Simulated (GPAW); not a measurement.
Entries from a set of simulations; values are calculated unless marked as measured.

```json
{"subject": "Work function of Mo2CO2 MXene monolayer at several levels", "lattice_ang": [[3.072, 0.0, 0.0], [-1.536, 2.6604, 0.0], [0.0, 0.0, 22.5002]], "atoms": [["O", 0.3333, 0.6667, 0.4], ["Mo", 0.6667, 0.3333, 0.45], ["C", 1.0, 0.0, 0.5], ["Mo", 0.3333, 0.6667, 0.55], ["O", 0.6667, 0.3333, 0.6]], "method": "GPAW, PAW setups; slab in vacuum (and 2 further levels or steps)", "program": "GPAW 26.7.0", "settings_of_one_run": "mode pw, cutoff 500 eV, PBE, k mesh (12, 12), fermi-dirac smearing, smearing width 0.05 eV, nbands 160, dipole on, probe 6.8 Å, vac 9 Å", "cost": "9 runs, 30 min in all on 1 thread of Arm Neoverse V1, shared host (the runs of this entry)", "notes": "This run has no spin polarisation, although Mo can carry a moment. The layer’s cell and atoms come from the relaxation; spin-orbit coupling and temperature are left out.", "results": {"work_function_upper_and_lower_face": "6.357 and 6.344 eV", "dipole_along_the_normal": "-5.4e-4 e Å"}}
```

[Logs are printed without paths, hosts, clocks, repeated set-up lines and the standing remarks that a program may print on its own settings, such as how far it seeks lower states.]

[Hosts, paths, dates, database ids (printed as entryN), source tags and the programs' standing remarks are cut or masked in the printed files.]
